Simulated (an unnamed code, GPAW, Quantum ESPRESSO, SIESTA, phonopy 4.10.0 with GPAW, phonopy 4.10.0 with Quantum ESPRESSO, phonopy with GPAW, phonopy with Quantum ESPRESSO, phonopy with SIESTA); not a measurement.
**WS2 (P-6m2): frozen phonons in the unit cell**

Aim: the zone-centre modes of WS2 (P-6m2) from the forces on displaced atoms, in more than one program.

Program: Quantum ESPRESSO 7.5. Level of theory: DFT LDA, scalar-relativistic, plane waves, JTH PAW pseudopotentials (first level). Results are calculated unless marked as measured.

Report form: the programs' logs are mostly left out.

## Step 1: The starting structure

The cell holds 3 atoms: 1 W and 2 S. Its edges and angles: a = 3.170 Å, b = 3.170 Å, c = 20.000 Å, α = 90.0°, β = 90.0°, γ = 120.0°. Vacuum lies along c.

## Step 2: A first look

A cheap run with smearing and empty bands tells whether the crystal has a gap, which sets the smearing width and the k meshes later on.

This step: DFT LDA, scalar-relativistic, plane waves, PAW; PAW set soft_1 (unnamed code).

Input file input.yaml:

```yaml
crystal:
  lattice:
    - [3.17, 0.0, 0.0]
    - [-1.585, 2.7453, 0.0]
    - [0.0, 0.0, 20.0]
  atoms:
    - { symbol: W, position: [0.333333, 0.666667, 0.5] }
    - { symbol: S, position: [0.666667, 0.333333, 0.5775] }
    - { symbol: S, position: [0.666667, 0.333333, 0.4225] }
kpoints:
  mp_grid: { grid: [6, 6, 1] }
hamiltonian:
  xc: lda
  pseudopotentials: { kind: paw, paw: { folder: soft_1 }, xc_functional: pbe }
scf:
  occupations: { method: gaussian, width: 0.1 }
output:
  forces: true
  stress: true
  eigenvalues: true
```

Run with:

```console
$ dft run input.yaml --threads 2 --pin off --max-ram 5120MiB --backend cpu --events-out ev --progress --plain --runs-dir out
```

Run time: 1.1 s. Hardware: 2 threads of Intel Xeon at 2.60GHz (Ice Lake), shared host; peak memory 0.39 GiB.

Numbers from this step:

```yaml
gap_on_the_k_mesh: 1.780 eV
area_per_atom: 2.901 Å²
```

A gap of 1.8 eV opens on this mesh, so the crystal is taken as an insulator.

## Step 3: Relaxing the cell, Quantum ESPRESSO LDA

A level has its own equilibrium cell, which is sought here; levels that aren't relaxed below take the first one's cell. Plane waves with JTH PAW potentials: the basis doesn't move with the atoms and converges with the cutoff.

This step: DFT LDA, scalar-relativistic, plane waves, JTH PAW pseudopotentials (Quantum ESPRESSO 7.5).

Input file relax.py:

```python
import os
import numpy as np
from ase.io import read, write
from ase.calculators.espresso import Espresso, EspressoProfile
from ase.constraints import FixSymmetry
from ase.optimize import BFGS
from ase.filters import FrechetCellFilter

def calculator(label):
    return Espresso(profile=EspressoProfile(command='mpirun -n 2 pw.x -nk 2', pseudo_dir=os.path.abspath('pseudo')), directory=label,
                    pseudopotentials={'W': 'W.upf', 'S': 'S.upf'}, kpts=(9, 9, 1),
                    input_data=dict(ecutwfc=54.0, ecutrho=270.0, occupations='smearing', smearing='gaussian', degauss=0.002, conv_thr=1e-10,
                                    mixing_beta=0.7, electron_maxstep=200, tprnfor=True, tstress=True))

atoms = read('POSCAR')
atoms.set_constraint(FixSymmetry(atoms, symprec=1e-3))
atoms.calc = calculator('relax')
opt = BFGS(FrechetCellFilter(atoms, mask=[1, 1, 0, 0, 0, 1]), trajectory='relax.traj')
if not opt.run(fmax=0.002, steps=80):
    raise RuntimeError('relaxation not converged')
print('cell', atoms.cell.cellpar().round(4), 'volume per atom', round(atoms.get_volume() / len(atoms), 4))
```

Input file POSCAR:

```
W  S 
 1.0000000000000000
     3.1699999999999999    0.0000000000000000    0.0000000000000000
    -1.5850000000000000    2.7452999999999999    0.0000000000000000
     0.0000000000000000    0.0000000000000000   20.0000000000000000
 W   S  
   1   2
Direct
  0.3333329999999999  0.6666669999999999  0.5000000000000000
  0.6666669999999999  0.3333330000000000  0.5775000000000000
  0.6666669999999999  0.3333330000000000  0.4225000000000000
```

Run with:

```console
$ python relax.py
```

Relaxation path:

```
step  energy less that of the first step (eV)  largest force (eV/Å)  volume (Å³)
   1                                   0.0000                0.1235       174.05
   2                                  -0.0068                0.0306       173.21
   3                                  -0.0168                0.2092       170.45
   4                                  -0.0180                0.1782       170.09
   5                                  -0.0201                0.0109       169.20
   6                                  -0.0201                0.0008       169.24
```

```
cell as run  before  after  change
      a (Å)   3.170  3.126  -1.4 %
      b (Å)   3.170  3.126  -1.4 %
```

The atoms that moved most (Å, along periodic axes as changes of fractional coordinates times the final cell, across vacuum about the mean position):

```
atom     dx     dy      dz  length
  S2  0.000  0.000   0.010   0.010
  S3  0.000  0.000  -0.010   0.010
```

The relaxed structure:

```cif
data_structure
_symmetry_space_group_name_H-M 'P 1'
_symmetry_Int_Tables_number 1
_cell_length_a 3.1258
_cell_length_b 3.1258
_cell_length_c 20.0000
_cell_angle_alpha 90.000
_cell_angle_beta 90.000
_cell_angle_gamma 120.000
_cell_volume 169.24
loop_
_atom_site_label
_atom_site_type_symbol
_atom_site_fract_x
_atom_site_fract_y
_atom_site_fract_z
_atom_site_occupancy
W1 W 0.33333 0.66667 0.50000 1
S2 S 0.66667 0.33333 0.57801 1
S3 S 0.66667 0.33333 0.42199 1
```

Worked out from the results:

```yaml
area_per_atom: 2.821 Å²
```

The cutoff is raised for this step, since the stress converges more slowly than the forces and a low one would shrink the cell.

## Step 4: Forces on displaced atoms, Quantum ESPRESSO LDA (own cell)

At the zone centre all cells move alike, so single atoms of the unit cell are moved, by 0.03 Å along the few directions that symmetry leaves unlike. In this tall cell the chosen directions point almost along c, so the in-plane shifts are only some thousandths of an Å and the in-plane and shear modes carry more noise.

Input file forces.py:

```python
import os
import numpy as np
from ase.io import read, write
from ase.calculators.espresso import Espresso, EspressoProfile
from glob import glob

def calculator(label):
    return Espresso(profile=EspressoProfile(command='mpirun -n 2 pw.x -nk 2', pseudo_dir=os.path.abspath('pseudo')), directory=label,
                    pseudopotentials={'W': 'W.upf', 'S': 'S.upf'}, kpts=(9, 9, 1),
                    input_data=dict(ecutwfc=40.0, ecutrho=200.0, occupations='smearing', smearing='gaussian', degauss=0.002, conv_thr=1e-10,
                                    mixing_beta=0.7, electron_maxstep=200, tprnfor=True, tstress=False))

forces = []
for name in sorted(glob('POSCAR-*')):
    atoms = read(name, format='vasp')
    atoms.calc = calculator(name.replace('POSCAR', 'disp'))
    forces.append(atoms.get_forces())
    print(name, 'energy', round(atoms.get_potential_energy(), 6), 'eV  largest force', round(float(abs(forces[-1]).max()), 5), 'eV/A', flush=True)
np.save('forces.npy', np.array(forces))
```

Input file POSCAR:

```
W  S 
 1.0000000000000000
     3.1258300569792912    0.0000000000000000    0.0000000000000000
    -1.5629150034896455    2.7070482516907828    0.0000000000000000
     0.0000000000000000    0.0000000000000000   20.0000000000000000
 W   S  
   1   2
Direct
  0.3333333333333334  0.6666666666666666  0.5000000000000000
  0.6666666666666666  0.3333333333333334  0.5780058000000000
  0.6666666666666666  0.3333333333333334  0.4219942000000000
```

Input file displace.py:

```python
import phonopy
from phonopy.interface.calculator import read_crystal_structure, write_supercells_with_displacements

cell, info = read_crystal_structure('POSCAR', interface_mode='vasp')
ph = phonopy.Phonopy(cell, supercell_matrix=[1, 1, 1], primitive_matrix='P')
ph.generate_displacements(distance=0.03)
write_supercells_with_displacements('vasp', ph.supercell, ph.supercells_with_displacements)
ph.save('phonopy_disp.yaml')
print(len(ph.supercells_with_displacements), 'displaced supercells of', len(ph.supercell), 'atoms')
```

Run with:

```console
$ python displace.py
$ python forces.py
```

The largest force components lie between 0.54 and 1.0 eV/Å. The forces are taken at 40 Ry, well under the cutoff of the relaxation, so they carry a larger basis error.

## Step 5: Force constants by phonopy, Quantum ESPRESSO LDA (own cell)

Forces over shifts give the constants, symmetry fills in the rest, and the drift of the forces is removed so that the acoustic modes vanish at Γ.

Input file phonons.py:

```python
import numpy as np
import phonopy

ph = phonopy.load('phonopy_disp.yaml', produce_fc=False, is_nac=False)
f = np.load('forces.npy')
ph.forces = f - f.mean(axis=1, keepdims=True)
ph.produce_force_constants()
ph.symmetrize_force_constants()
ph.run_qpoints([[0, 0, 0]])
print('THz', np.round(ph.qpoints.frequencies[0], 3))
ph.set_irreps([0, 0, 0], degeneracy_tolerance=0.05)
ph.show_irreps()
```

Run with:

```console
$ python phonons.py
```

Worked out from the results:

* highest optical zone-centre mode (no LO-TO term): 443.2 cm⁻¹
* lowest optical zone-centre mode: 300.1 cm⁻¹

No LO-TO term; unit eigenvectors of the mass-weighted matrix. The modes at Γ (shares of kinetic energy by element, %):

```
mode  frequency (cm⁻¹)  W %  S %
   1               0.0   74   26
   2               0.0   74   26
   3               0.0   74   26
   4             300.1    0  100
   5             300.1    0  100
   6             361.5   26   74
   7             361.5   26   74
   8             421.6    0  100
   9             443.2   26   74
```

Displacements in mode 4 (300.1 cm⁻¹), the largest set to 1:
```
W1   0.00  0.00  0.00
S2  -0.27 -1.00  0.00
S3   0.27  1.00  0.00
```

Displacements in mode 9 (443.2 cm⁻¹), the largest set to 1:
```
W1   0.00  0.00 -0.35
S2   0.00  0.00  1.00
S3   0.00  0.00  1.00
```

The lowest optical mode at Γ lies at 300 cm⁻¹.

## Step 6: The level's own cell, GPAW LDA

A level has its own equilibrium cell, which is sought here; levels that aren't relaxed below take the first one's cell. Plane waves don't move with the atoms and converge with the cutoff; the PAW setups add fixed atomic parts.

This step: DFT LDA, scalar-relativistic, plane waves, GPAW PAW setups (GPAW 26.7.0).

Input file relax.py:

```python
import os
import numpy as np
from ase.io import read, write
from gpaw import GPAW, PW, FermiDirac
from ase.constraints import FixSymmetry
from ase.optimize import BFGS
from ase.filters import FrechetCellFilter

def calculator(label):
    return GPAW(mode=PW(650), xc='LDA', kpts={'size': (9, 9, 1), 'gamma': True}, occupations=FermiDirac(0.01),
                convergence={'forces': 1e-4, 'density': 1e-7}, maxiter=200, txt=label + '.txt')

atoms = read('POSCAR')
atoms.set_constraint(FixSymmetry(atoms, symprec=1e-3))
atoms.calc = calculator('relax')
opt = BFGS(FrechetCellFilter(atoms, mask=[1, 1, 0, 0, 0, 1]), trajectory='relax.traj')
if not opt.run(fmax=0.002, steps=80):
    raise RuntimeError('relaxation not converged')
print('cell', atoms.cell.cellpar().round(4), 'volume per atom', round(atoms.get_volume() / len(atoms), 4))
```

POSCAR is that of step 4.

Run with:

```console
$ mpirun -n 2 gpaw python relax.py
```

The steps of the relaxation:

```
step  energy less that of the first step (eV)  largest force (eV/Å)  volume (Å³)
   1                                   0.0000                0.0492       169.24
   2                                  -0.0001                0.0282       169.15
   3                                  -0.0002                0.0080       168.97
   4                                  -0.0002                0.0074       168.96
   5                                  -0.0002                0.0003       168.87
```

```
cell as run  before  after  change
      a (Å)   3.126  3.122  -0.1 %
      b (Å)   3.126  3.122  -0.1 %
```

Final coordinates:

```cif
data_structure
_symmetry_space_group_name_H-M 'P 1'
_symmetry_Int_Tables_number 1
_cell_length_a 3.1225
_cell_length_b 3.1225
_cell_length_c 20.0000
_cell_angle_alpha 90.000
_cell_angle_beta 90.000
_cell_angle_gamma 120.000
_cell_volume 168.87
loop_
_atom_site_label
_atom_site_type_symbol
_atom_site_fract_x
_atom_site_fract_y
_atom_site_fract_z
_atom_site_occupancy
W1 W 0.33333 0.66667 0.50000 1
S2 S 0.66667 0.33333 0.57795 1
S3 S 0.66667 0.33333 0.42205 1
```

Numbers from this step:

| Quantity | Value |
| --- | --- |
| area per atom | 2.815 Å² |

The cutoff is raised for this step, since the stress converges more slowly than the forces and a low one would shrink the cell.

## Step 7: Forces on displaced atoms, GPAW LDA (own cell)

In this tall cell the chosen directions point almost along c, so the in-plane shifts are only some thousandths of an Å and the in-plane and shear modes carry more noise.

Input file forces.py:

```python
import os
import numpy as np
from ase.io import read, write
from gpaw import GPAW, PW, FermiDirac
from glob import glob
from ase.parallel import parprint, world

def calculator(label):
    return GPAW(mode=PW(600), xc='LDA', kpts={'size': (9, 9, 1), 'gamma': True}, occupations=FermiDirac(0.01),
                convergence={'forces': 1e-4, 'density': 1e-7}, maxiter=200, txt=label + '.txt')

forces = []
for name in sorted(glob('POSCAR-*')):
    atoms = read(name, format='vasp')
    atoms.calc = calculator(name.replace('POSCAR', 'disp'))
    forces.append(atoms.get_forces())
    parprint(name, 'energy', round(atoms.get_potential_energy(), 6), 'eV  largest force', round(float(abs(forces[-1]).max()), 5), 'eV/A', flush=True)
if world.rank == 0:
    np.save('forces.npy', np.array(forces))
```

Input file POSCAR:

```
W  S 
 1.0000000000000000
     3.1224896981205799    0.0000000000000000    0.0000000000000000
    -1.5612448740602900    2.7041553871938686    0.0000000000000000
     0.0000000000000000    0.0000000000000000   20.0000000000000000
 W   S  
   1   2
Direct
  0.3333333333333333  0.6666666666666666  0.5000000000000000
  0.6666666666666666  0.3333333333333333  0.5779491000000000
  0.6666666666666666  0.3333333333333333  0.4220509000000000
```

displace.py is that of step 4.

Run with:

```console
$ python displace.py
$ mpirun -n 2 gpaw python forces.py
```

Worked out from the results:

```yaml
net_force_left_over_by_displaced_cell: 0, 1.00e-5, 1.00e-5 eV/Å
```

The largest force components lie between 0.55 and 1.0 eV/Å.

## Step 8: Force constants by phonopy, GPAW LDA (own cell)

phonons.py is that of step 5.

Run with:

```console
$ python phonons.py
```

Worked out from the results:

* highest optical zone-centre mode (no LO-TO term): 442.4 cm⁻¹
* lowest optical zone-centre mode: 299.1 cm⁻¹

No LO-TO term; unit eigenvectors of the mass-weighted matrix. The modes at Γ (shares of kinetic energy by element, %):

```
mode  frequency (cm⁻¹)  W %  S %
   1               0.0   74   26
   2               0.0   74   26
   3               0.0   74   26
   4             299.1    0  100
   5             299.1    0  100
   6             360.8   26   74
   7             360.8   26   74
   8             421.7    0  100
   9             442.4   26   74
```

The highest optical mode goes from 443.2 cm⁻¹ in the first level to 442.4 cm⁻¹, in a cell 0.2 % smaller.

## Step 9: Side by side: Quantum ESPRESSO LDA JTH PAW 40 (own cell) and GPAW LDA 600 (own cell)

Modes are matched by rank at each shared wavevector, so modes of unlike symmetry can be paired where their order differs.

Worked out from the results:

* root-mean-square difference: 0.81 cm⁻¹
* largest difference: 1.07 cm⁻¹

Mode numbers are those of the first run; the acoustic modes at Γ are left out. Frequencies side by side, by row:

```
q (reciprocal lattice)  mode  Quantum ESPRESSO LDA JTH PAW 40 (own cell) (cm⁻¹)  GPAW LDA 600 (own cell) (cm⁻¹)
                 0 0 0     4                                              300.1                           299.1
                 0 0 0     5                                              300.1                           299.1
                 0 0 0     6                                              361.5                           360.8
                 0 0 0     7                                              361.5                           360.8
                 0 0 0     8                                              421.6                           421.7
                 0 0 0     9                                              443.2                           442.4
```

The largest difference on the solved modes is 1.07 cm⁻¹, 0.24 % of the first level's highest frequency.

## Step 10: Atoms to rest in the given cell, SIESTA LDA DZP

The cell is kept, and the atoms are brought to rest at this level, so that the force constants belong to its own geometry. Strictly confined atomic orbitals (DZP) keep the basis small; forces then carry an error of the basis and a ripple from the real-space grid.

This step: DFT LDA, numerical atomic orbitals (DZP), PseudoDojo norm-conserving pseudopotentials converted to PSML (SIESTA 5.4.2).

Input file relax.py:

```python
import os
import numpy as np
from ase.io import read, write
from ase.units import Rydberg
from ase.calculators.siesta import Siesta
from ase.calculators.siesta.parameters import Species
from ase.constraints import FixSymmetry
from ase.optimize import BFGS

def calculator(label):
    return Siesta(label='siesta', directory=label, command='mpirun -n 2 siesta < PREFIX.fdf > PREFIX.out', xc='PW92', basis_set='DZP',
                  energy_shift=0.005 * Rydberg, mesh_cutoff=800 * Rydberg, spin='non-polarized', pseudo_path=os.path.abspath('pseudo'), symlink_pseudos=True,
                  species=[Species(symbol=e, basis_set='DZP', pseudopotential=e + '.psml') for e in ['W', 'S']],
                  fdf_arguments={'kgrid.MonkhorstPack': ['9 0 0 0.0', '0 9 0 0.0', '0 0 1 0.0'], 'SCF.DM.Tolerance': 1e-6, 'MaxSCFIterations': 200, 'SCF.MustConverge': True,
                                 'ElectronicTemperature': '0.01 eV', 'SCF.Mixer.Weight': 0.2, 'SCF.Mixer.History': 8, 'Diag.ParallelOverK': True,
                                 'Grid.CellSampling': ['0.5 0.5 0.0', '0.5 0.0 0.5', '0.0 0.5 0.5']})

atoms = read('POSCAR')
atoms.set_constraint(FixSymmetry(atoms, symprec=1e-3))
atoms.calc = calculator('relax')
opt = BFGS(atoms, trajectory='relax.traj')
if not opt.run(fmax=0.002, steps=80):
    raise RuntimeError('relaxation not converged')
print('cell', atoms.cell.cellpar().round(4), 'volume per atom', round(atoms.get_volume() / len(atoms), 4))
```

Input file POSCAR:

```
W  S 
 1.0000000000000000
     3.1258300569792912    0.0000000000000000    0.0000000000000000
    -1.5629150034896455    2.7070482516907828    0.0000000000000000
     0.0000000000000000    0.0000000000000000   20.0000000000000000
 W   S  
   1   2
Direct
  0.3333333333333334  0.6666666666666666  0.5000000000000000
  0.6666666666666666  0.3333333333333334  0.5780058000000000
  0.6666666666666666  0.3333333333333334  0.4219942000000000
```

Run with:

```console
$ python relax.py
```

The steps of the relaxation:

```
step  energy less that of the first step (eV)  largest force (eV/Å)
   1                                   0.0000                0.3288
   2                                  -0.0026                0.2257
   3                                  -0.0049                0.0041
   4                                  -0.0050                0.0001
```

The atoms that moved most (Å):

```
atom     dx     dy      dz  length
  S2  0.000  0.000   0.015   0.015
  S3  0.000  0.000  -0.015   0.015
```

The relaxed structure:

```
CELL_PARAMETERS angstrom
3.12583 0.00000 0.00000
-1.56292 2.70705 0.00000
0.00000 0.00000 20.00000
ATOMIC_POSITIONS crystal
W 0.33333 0.66667 0.50000
S 0.66667 0.33333 0.57876
S 0.66667 0.33333 0.42124
```

Numbers from this step:

- area per atom: 2.821 Å²

The free energy falls by 1.7 meV an atom, and the optimiser's largest gradient ends at 8.4e-5 eV/Å.

(Continued in part 2 of 2.)

[Host names and launcher messages were left out of these logs when they were recorded.]

[Logs are printed without paths, hosts, clocks, repeated set-up lines and the standing remarks that a program may print on its own settings, such as how far it seeks lower states.]

[Hosts, paths, dates, database ids (printed as entryN), source tags and the programs' standing remarks are cut or masked in the printed files.]
